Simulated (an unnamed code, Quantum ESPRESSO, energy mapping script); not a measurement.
# CrTe in the rock-salt structure: energy mapping under PBE+U (3.15 eV), QE, GBRV, part 2 of 2

Aim: the exchange couplings of CrTe in the rock-salt structure from the energies of a few collinear orders, and the ordering temperature that they give.

PBE with U = 3.15 eV on Cr d, ortho-atomic projectors; plane waves, U on orthogonalised atomic orbitals unless named otherwise, collinear spin, no spin–orbit coupling.

So far. Step 3 (Parallel start in cell A (4 atoms)): The run ends ferromagnetic. Step 4 (Order 2: compensated +−, cell A of 4 atoms): The run ends antiferromagnetic, 355.46 meV a magnetic atom above the parallel order of its cell (energies taken at zero occupation width, not the printed F).

## Step 5: Run 3 (parallel; cell B, 4 atoms)

Level of this step: PBE with U = 3.15 eV on Cr d, ortho-atomic projectors, GBRV potentials (Quantum ESPRESSO).

The parallel order again, as the reference for this cell.

This run holds the same structure in another cell (c 7.045 → 5.752 Å, α 73.2 → 90.0°, β 73.2 → 90.0°, γ 60.0 → 90.0°).

pw.in reads:

```
&control
  calculation = 'scf'
  prefix = 'pw'
  outdir = './tmp/'
  pseudo_dir = './pseudo/'
  verbosity = 'low'
/
&system
  ibrav = 0
  nat = 4
  ntyp = 2
  ecutwfc = 45
  ecutrho = 360
  nbnd = 35
  occupations = 'smearing'
  smearing = 'fd'
  degauss = 0.00367493
  nspin = 2
  starting_magnetization(1) = 0.2143
/
&electrons
  conv_thr = 1.0e-08
  electron_maxstep = 120
  mixing_beta = 0.3
  mixing_mode = 'plain'
/
ATOMIC_SPECIES
  Cr 51.9961 Cr.upf
  Te 127.6000 Te.upf
CELL_PARAMETERS angstrom
  0.00000000 -2.87601609 -2.87601609
  0.00000000 2.87601609 -2.87601609
  5.75203218 0.00000000 0.00000000
ATOMIC_POSITIONS crystal
  Cr 0.50000000 0.50000000 0.50000000
  Cr 0.00000000 0.00000000 0.00000000
  Te 0.50000000 0.50000000 0.00000000
  Te 0.00000000 0.00000000 0.50000000
K_POINTS automatic
  8 8 6 0 0 0
HUBBARD {ortho-atomic}
U Cr-3d 3.15
```

On the command line:

```
OMP_NUM_THREADS=1 mpirun -n 8 pw.x -nk 8 -in pw.in > pw.out
```

The program printed:

```text
[banner, memory and clock lines left out]
Program PWSCF v.7.5 starts
[...]
unit-cell volume          =     642.1412 (a.u.)^3
     number of atoms/cell      =            4
[...]
number of electrons       =        40.00
     number of Kohn-Sham states=           35
     kinetic-energy cutoff     =      45.0000  Ry
     charge density cutoff     =     360.0000  Ry
[...]
The total energy is F=E-TS. E is the sum of the following terms:
     one-electron contribution =    -228.14509947 Ry
     hartree contribution      =     128.02585785 Ry
     xc contribution           =     -74.44553412 Ry
     ewald contribution        =    -229.40018865 Ry
     Hubbard energy            =       0.14670436 Ry
     total magnetization       =     8.00 Bohr mag/cell
     absolute magnetization    =     9.24 Bohr mag/cell
     convergence has been achieved in  13 iterations
[key lines of the parts left out:]
!    total energy              =    -403.81916788 Ry
the Fermi energy is     9.0255 ev
```

The run ends ferromagnetic. For each magnetic atom its energy differs from the parallel run of the first cell by -1.42 meV, an error that one common reference would have brought in.

## Step 6: Order 4: compensated +−, cell B of 4 atoms

This order reverses 8 of the 12 neighbours at 4.07 Å, 0 of the 6 neighbours at 5.75 Å and 16 of the 24 neighbours at 7.04 Å, counted for an average magnetic atom.

pw.in: that of step 5 with these lines changed.

```diff
@@ -10,6 +10,6 @@
   nat = 4
-  ntyp = 2
+  ntyp = 3
   ecutwfc = 45
   ecutrho = 360
-  nbnd = 35
+  nbnd = 31
   occupations = 'smearing'
@@ -19,2 +19,3 @@
   starting_magnetization(1) = 0.2143
+  starting_magnetization(2) = -0.2143
 /
@@ -27,3 +28,4 @@
 ATOMIC_SPECIES
-  Cr 51.9961 Cr.upf
+  Cr1 51.9961 Cr.upf
+  Cr2 51.9961 Cr.upf
   Te 127.6000 Te.upf
@@ -34,4 +36,4 @@
 ATOMIC_POSITIONS crystal
-  Cr 0.50000000 0.50000000 0.50000000
-  Cr 0.00000000 0.00000000 0.00000000
+  Cr1 0.50000000 0.50000000 0.50000000
+  Cr2 0.00000000 0.00000000 0.00000000
   Te 0.50000000 0.50000000 0.00000000
@@ -41,2 +43,3 @@
 HUBBARD {ortho-atomic}
-U Cr-3d 3.15
+U Cr1-3d 3.15
+U Cr2-3d 3.15
```

The program printed:

```text
[banner, memory and clock lines left out]
Program PWSCF v.7.5 starts
[...]
unit-cell volume          =     642.1412 (a.u.)^3
     number of atoms/cell      =            4
[...]
number of electrons       =        40.00
     number of Kohn-Sham states=           31
     kinetic-energy cutoff     =      45.0000  Ry
     charge density cutoff     =     360.0000  Ry
[...]
The total energy is F=E-TS. E is the sum of the following terms:
     one-electron contribution =    -228.10131830 Ry
     hartree contribution      =     127.98011943 Ry
     xc contribution           =     -74.43701507 Ry
     ewald contribution        =    -229.40018865 Ry
     Hubbard energy            =       0.14769082 Ry
     total magnetization       =    -0.00 Bohr mag/cell
     absolute magnetization    =     8.92 Bohr mag/cell
     convergence has been achieved in  14 iterations
[key lines of the parts left out:]
!    total energy              =    -403.81168494 Ry
the Fermi energy is     8.9706 ev
```

The run ends antiferromagnetic, 51.13 meV a magnetic atom above the parallel order of its cell (energies taken at zero occupation width, not the printed F).

## Step 7: Parallel start in cell C (6 atoms)

A new cell needs its own zero of energy.

pw.in reads:

```
&control
  calculation = 'scf'
  prefix = 'pw'
  outdir = './tmp/'
  pseudo_dir = './pseudo/'
  verbosity = 'low'
/
&system
  ibrav = 0
  nat = 6
  ntyp = 2
  ecutwfc = 45
  ecutrho = 360
  nbnd = 50
  occupations = 'smearing'
  smearing = 'fd'
  degauss = 0.00367493
  nspin = 2
  starting_magnetization(1) = 0.2143
/
&electrons
  conv_thr = 1.5e-08
  electron_maxstep = 120
  mixing_beta = 0.3
  mixing_mode = 'plain'
/
ATOMIC_SPECIES
  Cr 51.9961 Cr.upf
  Te 127.6000 Te.upf
CELL_PARAMETERS angstrom
  0.00000000 2.87601609 2.87601609
  -2.87601609 0.00000000 -2.87601609
  -5.75203218 -5.75203218 5.75203218
ATOMIC_POSITIONS crystal
  Cr 0.00000000 0.00000000 0.00000000
  Cr 0.33333333 0.66666667 0.66666667
  Cr 0.66666667 0.33333333 0.33333333
  Te 0.66666667 0.33333333 0.83333333
  Te 0.00000000 0.00000000 0.50000000
  Te 0.33333333 0.66666667 0.16666667
K_POINTS automatic
  10 10 4 0 0 0
HUBBARD {ortho-atomic}
U Cr-3d 3.15
```

The program printed:

```text
[banner, memory and clock lines left out]
Program PWSCF v.7.5 starts
[...]
unit-cell volume          =     963.2118 (a.u.)^3
     number of atoms/cell      =            6
[...]
number of electrons       =        60.00
     number of Kohn-Sham states=           50
     kinetic-energy cutoff     =      45.0000  Ry
     charge density cutoff     =     360.0000  Ry
[...]
The total energy is F=E-TS. E is the sum of the following terms:
     one-electron contribution =    -342.21164028 Ry
     hartree contribution      =     192.03346908 Ry
     xc contribution           =    -111.66892428 Ry
     ewald contribution        =    -344.10028297 Ry
     Hubbard energy            =       0.22016033 Ry
     total magnetization       =    12.00 Bohr mag/cell
     absolute magnetization    =    13.85 Bohr mag/cell
     convergence has been achieved in  12 iterations
[key lines of the parts left out:]
!    total energy              =    -605.72852129 Ry
the Fermi energy is     9.0241 ev
```

The run ends ferromagnetic. For each magnetic atom its energy differs from the parallel run of the first cell by -0.50 meV, an error that one common reference would have brought in.

## Step 8: Uncompensated ++− start in cell C (6 atoms)

This order reverses 4 of the 12 neighbours at 4.07 Å, 4 of the 6 neighbours at 5.75 Å and 12 of the 24 neighbours at 7.04 Å, counted for an average magnetic atom.

pw.in: that of step 7 with these lines changed.

```diff
@@ -10,6 +10,6 @@
   nat = 6
-  ntyp = 2
+  ntyp = 3
   ecutwfc = 45
   ecutrho = 360
-  nbnd = 50
+  nbnd = 47
   occupations = 'smearing'
@@ -19,2 +19,3 @@
   starting_magnetization(1) = 0.2143
+  starting_magnetization(2) = -0.2143
 /
@@ -27,3 +28,4 @@
 ATOMIC_SPECIES
-  Cr 51.9961 Cr.upf
+  Cr1 51.9961 Cr.upf
+  Cr2 51.9961 Cr.upf
   Te 127.6000 Te.upf
@@ -34,5 +36,5 @@
 ATOMIC_POSITIONS crystal
-  Cr 0.00000000 0.00000000 0.00000000
-  Cr 0.33333333 0.66666667 0.66666667
-  Cr 0.66666667 0.33333333 0.33333333
+  Cr1 0.00000000 0.00000000 0.00000000
+  Cr1 0.33333333 0.66666667 0.66666667
+  Cr2 0.66666667 0.33333333 0.33333333
   Te 0.66666667 0.33333333 0.83333333
@@ -43,2 +45,3 @@
 HUBBARD {ortho-atomic}
-U Cr-3d 3.15
+U Cr1-3d 3.15
+U Cr2-3d 3.15
```

The program printed:

```text
[banner, memory and clock lines left out]
Program PWSCF v.7.5 starts
[...]
unit-cell volume          =     963.2118 (a.u.)^3
     number of atoms/cell      =            6
[...]
number of electrons       =        60.00
     number of Kohn-Sham states=           47
     kinetic-energy cutoff     =      45.0000  Ry
     charge density cutoff     =     360.0000  Ry
[...]
The total energy is F=E-TS. E is the sum of the following terms:
     one-electron contribution =    -342.10315494 Ry
     hartree contribution      =     191.96322192 Ry
     xc contribution           =    -111.65851263 Ry
     ewald contribution        =    -344.10028297 Ry
     Hubbard energy            =       0.21817228 Ry
     total magnetization       =     4.37 Bohr mag/cell
     absolute magnetization    =    13.53 Bohr mag/cell
     convergence has been achieved in  14 iterations
[key lines of the parts left out:]
!    total energy              =    -605.68238052 Ry
the Fermi energy is     9.1177 ev
```

The run ends ferrimagnetic, 210.44 meV a magnetic atom above the parallel order of its cell (energies taken at zero occupation width, not the printed F).

## Step 9: Parallel start in cell D (6 atoms)

A new cell needs its own zero of energy.

This run holds the same structure in another cell (b 4.067 → 5.752 Å, c 9.963 → 7.045 Å, α 90.0 → 114.1°, β 90.0 → 106.8°, γ 120.0 → 90.0°).

pw.in reads:

```
&control
  calculation = 'scf'
  prefix = 'pw'
  outdir = './tmp/'
  pseudo_dir = './pseudo/'
  verbosity = 'low'
/
&system
  ibrav = 0
  nat = 6
  ntyp = 2
  ecutwfc = 45
  ecutrho = 360
  nbnd = 50
  occupations = 'smearing'
  smearing = 'fd'
  degauss = 0.00367493
  nspin = 2
  starting_magnetization(1) = 0.2143
/
&electrons
  conv_thr = 1.5e-08
  electron_maxstep = 120
  mixing_beta = 0.3
  mixing_mode = 'plain'
/
ATOMIC_SPECIES
  Cr 51.9961 Cr.upf
  Te 127.6000 Te.upf
CELL_PARAMETERS angstrom
  0.00000000 -2.87601609 -2.87601609
  -5.75203218 0.00000000 0.00000000
  2.87601609 5.75203218 -2.87601609
ATOMIC_POSITIONS crystal
  Cr 0.66666667 0.66666667 0.33333333
  Cr 0.33333333 0.33333333 0.66666667
  Cr 0.00000000 0.00000000 0.00000000
  Te 0.66666667 0.16666667 0.33333333
  Te 0.33333333 0.83333333 0.66666667
  Te 0.00000000 0.50000000 0.00000000
K_POINTS automatic
  9 9 9 0 0 0
HUBBARD {ortho-atomic}
U Cr-3d 3.15
```

The program printed:

```text
[banner, memory and clock lines left out]
Program PWSCF v.7.5 starts
[...]
unit-cell volume          =     963.2118 (a.u.)^3
     number of atoms/cell      =            6
[...]
number of electrons       =        60.00
     number of Kohn-Sham states=           50
     kinetic-energy cutoff     =      45.0000  Ry
     charge density cutoff     =     360.0000  Ry
[...]
The total energy is F=E-TS. E is the sum of the following terms:
     one-electron contribution =    -342.21531176 Ry
     hartree contribution      =     192.03742714 Ry
     xc contribution           =    -111.66861745 Ry
     ewald contribution        =    -344.10028297 Ry
     Hubbard energy            =       0.22013586 Ry
     total magnetization       =    12.00 Bohr mag/cell
     absolute magnetization    =    13.85 Bohr mag/cell
     convergence has been achieved in  12 iterations
[key lines of the parts left out:]
!    total energy              =    -605.72818550 Ry
the Fermi energy is     9.0171 ev
```

The run ends ferromagnetic. For each magnetic atom its energy differs from the parallel run of the first cell by 1.55 meV, an error that one common reference would have brought in.

## Step 10: Uncompensated ++− start in cell D (6 atoms)

This order reverses 6.67 of the 12 neighbours at 4.07 Å, 2.67 of the 6 neighbours at 5.75 Å and 8 of the 24 neighbours at 7.04 Å, counted for an average magnetic atom.

pw.in: that of step 9 with these lines changed.

```diff
@@ -10,6 +10,6 @@
   nat = 6
-  ntyp = 2
+  ntyp = 3
   ecutwfc = 45
   ecutrho = 360
-  nbnd = 50
+  nbnd = 47
   occupations = 'smearing'
@@ -19,2 +19,3 @@
   starting_magnetization(1) = 0.2143
+  starting_magnetization(2) = -0.2143
 /
@@ -27,3 +28,4 @@
 ATOMIC_SPECIES
-  Cr 51.9961 Cr.upf
+  Cr1 51.9961 Cr.upf
+  Cr2 51.9961 Cr.upf
   Te 127.6000 Te.upf
@@ -34,5 +36,5 @@
 ATOMIC_POSITIONS crystal
-  Cr 0.66666667 0.66666667 0.33333333
-  Cr 0.33333333 0.33333333 0.66666667
-  Cr 0.00000000 0.00000000 0.00000000
+  Cr1 0.66666667 0.66666667 0.33333333
+  Cr1 0.33333333 0.33333333 0.66666667
+  Cr2 0.00000000 0.00000000 0.00000000
   Te 0.66666667 0.16666667 0.33333333
@@ -43,2 +45,3 @@
 HUBBARD {ortho-atomic}
-U Cr-3d 3.15
+U Cr1-3d 3.15
+U Cr2-3d 3.15
```

The program printed:

```text
[banner, memory and clock lines left out]
Program PWSCF v.7.5 starts
[...]
unit-cell volume          =     963.2118 (a.u.)^3
     number of atoms/cell      =            6
[...]
number of electrons       =        60.00
     number of Kohn-Sham states=           47
     kinetic-energy cutoff     =      45.0000  Ry
     charge density cutoff     =     360.0000  Ry
[...]
The total energy is F=E-TS. E is the sum of the following terms:
     one-electron contribution =    -342.04123421 Ry
     hartree contribution      =     191.88455173 Ry
     xc contribution           =    -111.65217332 Ry
     ewald contribution        =    -344.10028297 Ry
     Hubbard energy            =       0.21934684 Ry
     total magnetization       =     4.34 Bohr mag/cell
     absolute magnetization    =    13.42 Bohr mag/cell
     convergence has been achieved in  16 iterations
[key lines of the parts left out:]
!    total energy              =    -605.69206402 Ry
the Fermi energy is     9.1201 ev
```

The run ends ferrimagnetic, 165.49 meV a magnetic atom above the parallel order of its cell (energies taken at zero occupation width, not the printed F).

## Step 11: Mapping onto a Heisenberg model

Each energy difference is a sum of couplings weighted by the pairs that the order reverses. A few near shells are fitted to the differences by least squares. Energies are those extrapolated to zero occupation width, not the free energies F.

Energies from the parallel order of the same cell:

```
                      order  atoms  energy (meV a magnetic atom)  moments (μB)  moments kept as typed  opposed neighbours at 4.07, 5.75, 7.04 Å
         parallel in cell A      4                          0.00          3.98                    yes                                   0, 0, 0
   compensated +− in cell A      4                        355.46          3.96                    yes                                  6, 6, 12
         parallel in cell B      4                          0.00          3.98                    yes                                   0, 0, 0
   compensated +− in cell B      4                         51.13          3.95                    yes                                  8, 0, 16
         parallel in cell C      6                          0.00          3.98                    yes                                   0, 0, 0
uncompensated ++− in cell C      6                        210.44  3.89 to 4.02                    yes                                  4, 4, 12
         parallel in cell D      6                          0.00          3.98                    yes                                   0, 0, 0
uncompensated ++− in cell D      6                        165.49  3.87 to 4.00                    yes                             6.67, 2.67, 8
```

The Heisenberg fit (each pair counts twice, positive J is ferromagnetic):

```
 pair  distance (Å)  neighbours  J (meV)
Cr–Cr          4.07          12     3.30
Cr–Cr          5.75           6     25.5
Cr–Cr          7.04          24   -0.228
```

Adding the shell at 8.13 Å gives 5.4, 26, -1.1 and -2.2 meV and a mean-field temperature of 1317 K, an exact solve that tests nothing.

In mean field these couplings order at 1450 K, at q = 0 (the pattern repeats with the chemical cell).

## Step 12: Monte Carlo

Mean field ignores fluctuations and overstates the ordering temperature, so the model is also sampled. The heat capacity peaks where order sets in.

Classical unit spins with these couplings on 8×8×8 copies of a cell that holds the lowest order (512 spins), heat-bath sweeps, cooled from random directions, 1009 sweeps to settle and 3027 measured at each temperature, averaged over 8 runs.

```
T (K)  order along the lowest pattern  net moment  heat capacity (k_B a spin)
  174                            0.95        0.95                        1.05
  298                            0.91        0.91                        1.05
  483                            0.85        0.85                        1.20
  606                            0.80        0.80                        1.25
  730                            0.75        0.75                        1.40
  915                            0.64        0.64                        1.67
 1039                            0.53        0.53                        1.98
 1101                            0.46        0.46                        2.22
 1162                            0.37        0.37                        2.23
 1286                            0.19        0.19                        0.86
 1471                            0.11        0.11                        0.30
 1595                            0.09        0.09                        0.21
```

The smoothed heat capacity peaks at 1109 K.

## Step 13: What came out

| Item | Value |
| --- | --- |
| lowest order tried | parallel |
| largest fitted value, Cr–Cr at 5.75 Å | 25.5 meV |
| ordering temperature, mean field | 1450 K |
| heat-capacity peak, Monte Carlo | 1109 K |

Of the orders tried, CrTe in the rock-salt structure prefers parallel moments under PBE+U (3.15 eV), QE, GBRV, and the heat capacity of the fitted model peaks near 1109 K (Monte Carlo, classical spins). The largest fitted coupling is the Cr–Cr pair at 5.75 Å, ferromagnetic at 26 meV, across a ligand at about 180°. The orders also reverse pairs at 8.13 Å, which are not fitted, so the fitted values hold their part too. With 4 differences for 3 couplings the fit misses by 15 meV at most, a small part of the spread. In the fitted orders moments change by up to 2.8 % against the parallel run of the same cell, so their size stays put. Every order is gapless on its mesh at this level. In a metal exchange reaches farther, and a short model of fixed moments is less apt. Monte Carlo puts the peak at 0.76 of the mean-field temperature, since mean field leaves out fluctuations. In tests on simple cubic and body-centred models such peaks lay 5 to 6 % under the bulk value. The parallel order holds 4 μB a magnetic atom, spin 2; the common factor (S+1)/S would raise the classical 1109 K to 1663 K, a correction that often overshoots. The cell was built from a prototype and relaxed; a distortion that needs a larger cell, or another structure that the compound may prefer, is not captured.

[Logs and program files are shortened in this print: banners, set-up blocks, solver, clock and traceback lines can be left out without a mark of their own.]

[Logs are printed without paths, hosts, clocks, repeated set-up lines and the standing remarks that a program may print on its own settings, such as how far it seeks lower states.]

[Hosts, paths, dates, database ids (printed as entryN), source tags and the programs' standing remarks are cut or masked in the printed files.]

[Where a cell is said to come from a database of computed structures, the database is the Materials Project.]
